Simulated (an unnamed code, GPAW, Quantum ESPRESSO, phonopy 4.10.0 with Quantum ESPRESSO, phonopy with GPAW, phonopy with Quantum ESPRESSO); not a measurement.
**TlH3 (Pm-3m): converging finite-displacement phonons**

Aim: how the phonons of TlH3 (Pm-3m) from displaced cells move with one setting.

Main program and level: Quantum ESPRESSO 7.5; DFT LDA, scalar-relativistic, plane waves, JTH PAW pseudopotentials (first level).

The structure was built from a prototype and need not be the compound's stable phase.

### Step 1. Starting point

Symmetry: Pm-3m, No. 221, cubic system. The conventional cell has a = 4.433 Å, b = 4.433 Å, c = 4.433 Å, α = 90.00°, β = 90.00°, γ = 90.00°. Nearest to Tl lie 6 H at 2.22 Å. H has 2 Tl at 2.22 Å nearest. Farther neighbours are not listed.

As a file:

```cif
data_structure
_symmetry_space_group_name_H-M 'P 1'
_symmetry_Int_Tables_number 1
_cell_length_a 4.4329
_cell_length_b 4.4329
_cell_length_c 4.4329
_cell_angle_alpha 90.000
_cell_angle_beta 90.000
_cell_angle_gamma 90.000
_cell_volume 87.11
loop_
_atom_site_label
_atom_site_type_symbol
_atom_site_fract_x
_atom_site_fract_y
_atom_site_fract_z
_atom_site_occupancy
Tl1 Tl 0.00000 0.00000 0.00000 1
H2 H 0.50000 0.00000 0.00000 1
H3 H 0.00000 0.50000 0.00000 1
H4 H 0.00000 0.00000 0.50000 1
```

### Step 2. A first look

A cheap run with smearing and empty bands tells whether the crystal has a gap, which sets the smearing width and the k meshes later on.

This step: DFT LDA, scalar-relativistic, plane waves, PAW; PAW set soft_1 (unnamed code).

Input file input.yaml:

```yaml
crystal:
  lattice:
    - [4.4329, 0.0, 0.0]
    - [0.0, 4.4329, 0.0]
    - [0.0, 0.0, 4.4329]
  atoms:
    - { symbol: Tl, position: [0.0, 0.0, 0.0] }
    - { symbol: H, position: [0.5, 0.0, 0.0] }
    - { symbol: H, position: [0.0, 0.5, 0.0] }
    - { symbol: H, position: [0.0, 0.0, 0.5] }
kpoints:
  mp_grid: { grid: [4, 4, 4] }
hamiltonian:
  xc: lda
  pseudopotentials: { kind: paw, paw: { folder: soft_1 }, xc_functional: pbe }
scf:
  occupations: { method: gaussian, width: 0.1 }
output:
  forces: true
  stress: true
  eigenvalues: true
```

On the command line:

```bash
> dft run input.yaml --threads 4 --pin off --max-ram 9216MiB --backend cpu --events-out ev --progress --plain --runs-dir out
```

Numbers of over 12 decimals in the logs are rounded to 6 here.

What it wrote:

```text
Engine: dft, x86_64-unknown-linux-gnu
Pseudopotentials: kind: paw
Pseudopotential: Tl, paw, valence charge 13, recommended cutoff 420 eV (normal), soft_1/Tl.paw
Pseudopotential: H, paw, valence charge 1, recommended cutoff 420 eV (normal), soft_1/H.paw
Functional definition: SPW92
  exchange = slater_x
  correlation = pw_c
Crystal: 4 atoms, lattice volume = 87.109 Å³
Basis set: ecut = 420 eV, 1743 PW (Γ)
Bands: 12, of which v1, the nominal top of the filled ones, is band 8 counted from 1 (7 counted from 0)
Symmetry: 48 space group operations
Space group: Pm-3m (ITA 221), of the structure as read, at distance tolerance 4.4e-5 Å
k-points: 10 of 64
Non-local potential: Tl, projectors of the file, l = 0: 2, l = 1: 2, l = 2: 2, l = 3: 1
Non-local potential: H, projectors of the file, l = 0: 2, l = 1: 1
PAW form: soft (Blöchl's): semilocal exchange-correlation on the pseudo side does not see the compensation charge
[...]
E_smearing   = -0.009643  (= −TS)
  E_closure    = -0.000000  (closes the sum)
  Σ components = -11191.901723   (vs F -11191.901723, Δ=0.00e0)
--- Forces (eV/Å), atoms counted from 1 ---
  atom   1  Tl     0.00000000    -0.00000000     0.00000000
  atom   2  H      0.00000000    -0.00000000     0.00000000
  atom   3  H      0.00000000    -0.00000000     0.00000000
  atom   4  H      0.00000000     0.00000000    -0.00000000
  max |Σ_I F_I| component: 3.40e-30 eV/Å
--- Stress (GPa, compression-positive) ---
       -8.207179      -0.000000       0.000000
       -0.000000      -8.207179       0.000000
        0.000000      -0.000000      -8.207179
  P = ⅓ Tr σ = -8.2072 GPa (-82.072 kbar)
--- Band table (eV; the first three rows and the last of 10) ---
  k-point 0: bands = [... 4 lower, -10.5271, -7.3012, 0.3864, 0.3864, 3.5073, 3.5073, 3.5073, 4.2635]
  k-point 1: bands = [... 4 lower, -10.5264, -6.9763, -1.4829, 0.4450, 3.1846, 3.7875, 3.7875, 6.5125]
  k-point 2: bands = [... 4 lower, -10.5258, -6.4853, -2.9659, 0.5062, 3.4983, 4.1263, 4.1263, 5.7199]
  k-point 9: bands = [... 4 lower, -10.5665, -4.3626, -2.5166, -2.5166, -2.5166, 5.8171, 5.8171, 5.8171]
[key lines of the parts left out:]
SCF converged after 7 iterations
Free energy (F): -11191.901723 eV
Fermi energy:    -0.116184 eV
```

Elapsed: 0.64 s, on 4 threads of Intel Xeon at 2.70GHz, shared host; peak memory 0.31 GiB.

Worked out from the results:

```
pressure          : -8.207 GPa
volume per atom   : 21.78 Å³
gap on the k-mesh : 0 eV
```

No gap opens on this mesh, so smearing is kept; the start stands at -8.2 GPa.

### Step 3. The level's own cell, Quantum ESPRESSO LDA

A level has its own equilibrium cell, which is sought here; levels that aren't relaxed below take the first one's cell. Plane waves with JTH PAW potentials: the basis doesn't move with the atoms and converges with the cutoff.

This step: DFT LDA, scalar-relativistic, plane waves, JTH PAW pseudopotentials (Quantum ESPRESSO 7.5).

Input file relax.py:

```python
import os
import numpy as np
from ase.io import read, write
from ase.calculators.espresso import Espresso, EspressoProfile
from ase.constraints import FixSymmetry
from ase.optimize import BFGS
from ase.filters import FrechetCellFilter

def calculator(label):
    return Espresso(profile=EspressoProfile(command='mpirun -n 4 pw.x -nk 4', pseudo_dir=os.path.abspath('pseudo')), directory=label,
                    pseudopotentials={'Tl': 'Tl.upf', 'H': 'H.upf'}, kpts=(10, 10, 10),
                    input_data=dict(ecutwfc=54.0, ecutrho=270.0, occupations='smearing', smearing='fd', degauss=0.00735, conv_thr=1e-10,
                                    mixing_beta=0.7, electron_maxstep=200, tprnfor=True, tstress=True, disk_io='none'))

atoms = read('POSCAR')
atoms.set_constraint(FixSymmetry(atoms, symprec=1e-3))
atoms.calc = calculator('relax')
opt = BFGS(FrechetCellFilter(atoms), trajectory='relax.traj')
if not opt.run(fmax=0.002, steps=80):
    raise RuntimeError('relaxation not converged')
print('cell', atoms.cell.cellpar().round(4), 'volume per atom', round(atoms.get_volume() / len(atoms), 4))
```

Input file POSCAR:

```
Tl H 
 1.0000000000000000
     4.4329000000000001    0.0000000000000000    0.0000000000000000
     0.0000000000000000    4.4329000000000001    0.0000000000000000
     0.0000000000000000    0.0000000000000000    4.4329000000000001
 Tl  H  
   1   3
Direct
  0.0000000000000000  0.0000000000000000  0.0000000000000000
  0.5000000000000000  0.0000000000000000  0.0000000000000000
  0.0000000000000000  0.5000000000000000  0.0000000000000000
  0.0000000000000000  0.0000000000000000  0.5000000000000000
```

On the command line:

```bash
> python relax.py
```

What it wrote:

```text
[clock times left out]
Step          Energy          fmax
BFGS:    0   -11131.418253        1.123558
BFGS:    1   -11131.470779        1.106637
BFGS:    2   -11132.045038        0.834977
BFGS:    3   -11132.413200        0.415470
BFGS:    4   -11132.477866        0.180584
BFGS:    5   -11132.496465        0.021549
BFGS:    6   -11132.496219        0.000919
cell [ 3.8533  3.8533  3.8533 90.     90.     90.    ] volume per atom 14.3032
```

Relaxation path:

```csv
step,energy less that of the first step (eV),volume (Å³)
1,0.0000,87.11
2,-0.0525,86.07
3,-0.6268,74.08
4,-0.9949,63.76
5,-1.0596,54.96
6,-1.0782,57.49
7,-1.0780,57.21
```

```csv
cell as run,before,after,change
a (Å),4.433,3.853,-13.1 %
b (Å),4.433,3.853,-13.1 %
c (Å),4.433,3.853,-13.1 %
volume (Å³/atom),21.78,14.30,-34.3 %
```

The relaxed structure:

```xyz
4
Lattice="3.8533 0.0000 0.0000 0.0000 3.8533 0.0000 0.0000 0.0000 3.8533" Properties=species:S:1:pos:R:3 pbc="T T T"
Tl    0.0000    0.0000    0.0000
H     1.9266    0.0000    0.0000
H     0.0000    1.9266    0.0000
H     0.0000    0.0000    1.9266
```

Worked out from the results:

```yaml
volume_per_atom: 14.30 Å³
```

The cutoff is raised for this step, since the stress converges more slowly than the forces and a low one would shrink the cell.

### Step 4. Displaced cells, Quantum ESPRESSO LDA (own cell)

At the zone centre all cells move alike, so single atoms of the unit cell are moved, by 0.02 Å along the few directions that symmetry leaves unlike. A plane-wave run of another program serves as the yardstick of the series.

Input file forces.py:

```python
import os
import numpy as np
from ase.io import read, write
from ase.calculators.espresso import Espresso, EspressoProfile
from glob import glob

def calculator(label):
    return Espresso(profile=EspressoProfile(command='mpirun -n 4 pw.x -nk 4', pseudo_dir=os.path.abspath('pseudo')), directory=label,
                    pseudopotentials={'Tl': 'Tl.upf', 'H': 'H.upf'}, kpts=(10, 10, 10),
                    input_data=dict(ecutwfc=40.0, ecutrho=200.0, occupations='smearing', smearing='fd', degauss=0.00735, conv_thr=1e-10,
                                    mixing_beta=0.7, electron_maxstep=200, tprnfor=True, tstress=False, disk_io='none'))

forces = []
for name in sorted(glob('POSCAR-*')):
    atoms = read(name, format='vasp')
    atoms.calc = calculator(name.replace('POSCAR', 'disp'))
    forces.append(atoms.get_forces())
    print(name, 'energy', round(atoms.get_potential_energy(), 6), 'eV  largest force', round(float(abs(forces[-1]).max()), 5), 'eV/A', flush=True)
np.save('forces.npy', np.array(forces))
```

Input file POSCAR:

```
Tl H 
 1.0000000000000000
     3.8532834999999976    0.0000000000000000    0.0000000000000000
     0.0000000000000000    3.8532834999999976    0.0000000000000000
     0.0000000000000000    0.0000000000000000    3.8532834999999976
 Tl  H  
   1   3
Direct
  0.0000000000000000  0.0000000000000000  0.0000000000000000
  0.5000000000000000  0.0000000000000000  0.0000000000000000
  0.0000000000000000  0.5000000000000000  0.0000000000000000
  0.0000000000000000  0.0000000000000000  0.5000000000000000
```

Input file displace.py:

```python
import phonopy
from phonopy.interface.calculator import read_crystal_structure, write_supercells_with_displacements

cell, info = read_crystal_structure('POSCAR', interface_mode='vasp')
ph = phonopy.Phonopy(cell, supercell_matrix=[1, 1, 1], primitive_matrix='P')
ph.generate_displacements(distance=0.02)
write_supercells_with_displacements('vasp', ph.supercell, ph.supercells_with_displacements)
ph.save('phonopy_disp.yaml')
print(len(ph.supercells_with_displacements), 'displaced supercells of', len(ph.supercell), 'atoms')
```

On the command line:

```bash
> python displace.py
> python forces.py
```

What it wrote:

```text
POSCAR-001 energy -11132.463024 eV  largest force 0.10986 eV/A
POSCAR-002 energy -11132.46315 eV  largest force 0.11126 eV/A
```

The largest force component is 0.11 eV/Å. The forces are taken at 40 Ry, well under the cutoff of the relaxation, so they carry a larger basis error.

### Step 5. From forces to phonons, Quantum ESPRESSO LDA (own cell)

Forces over shifts give the constants, symmetry fills in the rest, and the drift of the forces is removed so that the acoustic modes vanish at Γ.

Input file phonons.py:

```python
import numpy as np
import phonopy

ph = phonopy.load('phonopy_disp.yaml', produce_fc=False, is_nac=False)
f = np.load('forces.npy')
ph.forces = f - f.mean(axis=1, keepdims=True)
ph.produce_force_constants()
ph.symmetrize_force_constants()
ph.run_qpoints([[0, 0, 0]])
print('THz', np.round(ph.qpoints.frequencies[0], 3))
ph.set_irreps([0, 0, 0], degeneracy_tolerance=0.05)
ph.show_irreps()
```

On the command line:

```bash
> python phonons.py
```

What it wrote:

```text
THz [-0.    -0.    -0.    11.791 11.791 11.791 12.481 12.481 12.481 44.766
 44.766 44.766]

-------------------------------
  Irreducible representations
-------------------------------
q-point: [0. 0. 0.]
Point group: m-3m
Point group at q-point: m-3m

Original rotation matrices:

     1         2         3         4         5         6
 --------  --------  --------  --------  --------  --------
  1  0  0  -1  0  0   0 -1  0   0  1  0  -1  0  0   1  0  0
  0  1  0   0 -1  0   1  0  0  -1  0  0   0 -1  0   0  1  0
  0  0  1   0  0 -1   0  0  1   0  0 -1   0  0  1   0  0 -1

     7         8         9        10        11        12
 --------  --------  --------  --------  --------  --------
  0  1  0   0 -1  0   1  0  0  -1  0  0   0 -1  0   0  1  0
 -1  0  0   1  0  0   0 -1  0   0  1  0  -1  0  0   1  0  0
  0  0  1   0  0 -1   0  0 -1   0  0  1   0  0 -1   0  0  1

    13        14        15        16        17        18
 --------  --------  --------  --------  --------  --------
 -1  0  0   1  0  0   0  1  0   0 -1  0   0  0  1   0  0 -1
  0  1  0   0 -1  0   1  0  0  -1  0  0   1  0  0  -1  0  0
  0  0 -1   0  0  1   0  0 -1   0  0  1   0  1  0   0 -1  0

    19        20        21        22        23        24
 --------  --------  --------  --------  --------  --------
  0  0  1   0  0 -1   0  0  1   0  0 -1   0  0  1   0  0 -1
  0 -1  0   0  1  0  -1  0  0   1  0  0   0  1  0   0 -1  0
  1  0  0  -1  0  0   0 -1  0   0  1  0  -1  0  0   1  0  0

    25        26        27        28        29        30
 --------  --------  --------  --------  --------  --------
  0  0 -1   0  0  1   0  0 -1   0  0  1   0  0 -1   0  0  1
  1  0  0  -1  0  0   0 -1  0   0  1  0  -1  0  0   1  0  0
  0 -1  0   0  1  0  -1  0  0   1  0  0   0  1  0   0 -1  0

    31        32        33        34        35        36
 --------  --------  --------  --------  --------  --------
  0  0 -1   0  0  1   0  1  0   0 -1  0   1  0  0  -1  0  0
[...]
37        38        39        40        41        42
 --------  --------  --------  --------  --------  --------
[...]
43        44        45        46        47        48
 --------  --------  --------  --------  --------  --------
[...]
Transformation matrix:

 1.000  0.000  0.000
 0.000  1.000  0.000
 0.000  0.000  1.000

Rotation matrices after transformation matrix:

     E         i        C4        S4       C4^2       sgh
 --------  --------  --------  --------  --------  --------
[...]
C4        S4       C4^2       sgh       C2        sgd
 --------  --------  --------  --------  --------  --------
[...]
C4^2       sgh       C2        sgd       C3        S6
 --------  --------  --------  --------  --------  --------
[...]
C2        sgd       C3        S6        C4        S4
 --------  --------  --------  --------  --------  --------
[...]
C3        S6        C2        sgd       C3        S6
 --------  --------  --------  --------  --------  --------
[...]
C4        S4        C3        S6        C4        S4
 --------  --------  --------  --------  --------  --------
[...]
0  1  0   0 -1  0   0  0  1   0  0 -1   0  0  1   0  0 -1
  1  0  0  -1  0  0   1  0  0  -1  0  0   0 -1  0   0  1  0

    C3        S6        C2        sgd       C3        S6
 --------  --------  --------  --------  --------  --------
  0 -1  0   0  1  0  -1  0  0   1  0  0   0 -1  0   0  1  0
  0  0  1   0  0 -1   0  0  1   0  0 -1   0  0 -1   0  0  1
 -1  0  0   1  0  0   0  1  0   0 -1  0   1  0  0  -1  0  0

    C2        sgd       C3        S6        C4        S4
 --------  --------  --------  --------  --------  --------
 -1  0  0   1  0  0   0  1  0   0 -1  0   1  0  0  -1  0  0
  0  0 -1   0  0  1   0  0 -1   0  0  1   0  0 -1   0  0  1
  0 -1  0   0  1  0  -1  0  0   1  0  0   0  1  0   0 -1  0

Character table:

  1 (   0.000): T1u
    ( 3,   0.0) ( 3, 180.0) ( 1,   0.0) ( 1, 180.0) ( 1, 180.0) ( 1,   0.0)
    ( 1,   0.0) ( 1, 180.0) ( 1, 180.0) ( 1,   0.0) ( 1, 180.0) ( 1,   0.0)
    ( 1, 180.0) ( 1,   0.0) ( 1, 180.0) ( 1,   0.0) ( 0,   0.0) ( 0,   0.0)
    ( 1, 180.0) ( 1,   0.0) ( 0,   0.0) ( 0,   0.0) ( 1,   0.0) ( 1, 180.0)
    ( 0,   0.0) ( 0,   0.0) ( 1, 180.0) ( 1,   0.0) ( 0,   0.0) ( 0,   0.0)
    ( 1,   0.0) ( 1, 180.0) ( 0,   0.0) ( 0,   0.0) ( 1,   0.0) ( 1, 180.0)
    ( 0,   0.0) ( 0,   0.0) ( 1, 180.0) ( 1,   0.0) ( 0,   0.0) ( 0,   0.0)
    ( 1, 180.0) ( 1,   0.0) ( 0,   0.0) ( 0,   0.0) ( 1,   0.0) ( 1, 180.0)

  4 (  11.791): T1u
    ( 3,   0.0) ( 3, 180.0) ( 1,   0.0) ( 1, 180.0) ( 1, 180.0) ( 1,   0.0)
    ( 1,   0.0) ( 1, 180.0) ( 1, 180.0) ( 1,   0.0) ( 1, 180.0) ( 1,   0.0)
    ( 1, 180.0) ( 1,   0.0) ( 1, 180.0) ( 1,   0.0) ( 0,   0.0) ( 0,   0.0)
    ( 1, 180.0) ( 1,   0.0) ( 0,   0.0) ( 0,   0.0) ( 1,   0.0) ( 1, 180.0)
    ( 0,   0.0) ( 0,   0.0) ( 1, 180.0) ( 1,   0.0) ( 0,   0.0) ( 0,   0.0)
    ( 1,   0.0) ( 1, 180.0) ( 0,   0.0) ( 0,   0.0) ( 1,   0.0) ( 1, 180.0)
    ( 0,   0.0) ( 0,   0.0) ( 1, 180.0) ( 1,   0.0) ( 0,   0.0) ( 0,   0.0)
    ( 1, 180.0) ( 1,   0.0) ( 0,   0.0) ( 0,   0.0) ( 1,   0.0) ( 1, 180.0)

  7 (  12.481): T2u
[...]
10 (  44.766): T1u
    ( 3,   0.0) ( 3, 180.0) ( 1,   0.0) ( 1, 180.0) ( 1, 180.0) ( 1,   0.0)
    ( 1,   0.0) ( 1, 180.0) ( 1, 180.0) ( 1,   0.0) ( 1, 180.0) ( 1,   0.0)
    ( 1, 180.0) ( 1,   0.0) ( 1, 180.0) ( 1,   0.0) ( 0,   0.0) ( 0,   0.0)
    ( 1, 180.0) ( 1,   0.0) ( 0,   0.0) ( 0,   0.0) ( 1,   0.0) ( 1, 180.0)
    ( 0,   0.0) ( 0,   0.0) ( 1, 180.0) ( 1,   0.0) ( 0,   0.0) ( 0,   0.0)
    ( 1,   0.0) ( 1, 180.0) ( 0,   0.0) ( 0,   0.0) ( 1,   0.0) ( 1, 180.0)
    ( 0,   0.0) ( 0,   0.0) ( 1, 180.0) ( 1,   0.0) ( 0,   0.0) ( 0,   0.0)
    ( 1, 180.0) ( 1,   0.0) ( 0,   0.0) ( 0,   0.0) ( 1,   0.0) ( 1, 180.0)
```

Numbers from this step:

| Item | Value |
| --- | --- |
| highest optical zone-centre mode (no LO-TO term) | 1493 cm⁻¹ |
| lowest optical zone-centre mode | 393.3 cm⁻¹ |

No LO-TO term; unit eigenvectors of the mass-weighted matrix. Modes at Γ, with each element's share of the kinetic energy:

| mode | frequency (cm⁻¹) | symmetry | Tl % | H % |
| --- | --- | --- | --- | --- |
| 1 | 0.0 | T1u | 99 | 1 |
| 2 | 0.0 | T1u | 99 | 1 |
| 3 | 0.0 | T1u | 99 | 1 |
| 4 | 393.3 | T1u | 1 | 99 |
| 5 | 393.3 | T1u | 1 | 99 |
| 6 | 393.3 | T1u | 1 | 99 |
| 7 | 416.3 | T2u | 0 | 100 |
| 8 | 416.3 | T2u | 0 | 100 |
| 9 | 416.3 | T2u | 0 | 100 |
| 10 | 1493.2 | T1u | 0 | 100 |
| 11 | 1493.2 | T1u | 0 | 100 |
| 12 | 1493.2 | T1u | 0 | 100 |

Displacements in mode 4 (393.3 cm⁻¹), the largest set to 1:
```
Tl1  0.00  0.00 -0.01
H2   0.00  0.20  1.00
H3   0.00  0.06  1.00
H4   0.00  0.20  0.32
```

Displacements in mode 12 (1493.2 cm⁻¹), the largest set to 1:
```
Tl1  0.00  0.00  0.00
H2   0.00  0.01 -0.16
H3   0.00 -0.03 -0.16
H4   0.00  0.01  1.00
```

The lowest optical mode at Γ lies at 393 cm⁻¹.

### Step 6. Forces on displaced atoms, smearing 0.1 eV

Smearing blurs the Fermi surface: a wide one hides anomalies, a narrow one needs more k-points. Plane waves don't move with the atoms and converge with the cutoff; the PAW setups add fixed atomic parts.

This step: DFT LDA, scalar-relativistic, plane waves, GPAW PAW setups (GPAW 26.7.0).

Input file forces.py:

```python
import os
import numpy as np
from ase.io import read, write
from gpaw import GPAW, PW, FermiDirac
from glob import glob
from ase.parallel import parprint, world

def calculator(label):
    return GPAW(mode=PW(650), xc='LDA', kpts={'size': (12, 12, 12), 'gamma': True}, occupations=FermiDirac(0.1),
                convergence={'forces': 1e-4, 'density': 1e-7}, maxiter=200, txt=label + '.txt')

forces = []
for name in sorted(glob('POSCAR-*')):
    atoms = read(name, format='vasp')
    atoms.calc = calculator(name.replace('POSCAR', 'disp'))
    forces.append(atoms.get_forces())
    parprint(name, 'energy', round(atoms.get_potential_energy(), 6), 'eV  largest force', round(float(abs(forces[-1]).max()), 5), 'eV/A', flush=True)
if world.rank == 0:
    np.save('forces.npy', np.array(forces))
```

POSCAR is that of step 4.

displace.py is that of step 4.

On the command line:

```bash
> python displace.py
> mpirun -n 4 gpaw python forces.py
```

What it wrote:

```text
POSCAR-001 energy -11.720889 eV  largest force 0.11432 eV/A
POSCAR-002 energy -11.721148 eV  largest force 0.11126 eV/A
```

The largest force component is 0.11 eV/Å.

(Continued in part 2 of 3.)

[Host names and launcher messages were left out of these logs when they were recorded.]

[Logs are printed without paths, hosts, clocks, repeated set-up lines and the standing remarks that a program may print on its own settings, such as how far it seeks lower states.]

[Hosts, paths, dates, database ids (printed as entryN), source tags and the programs' standing remarks are cut or masked in the printed files.]
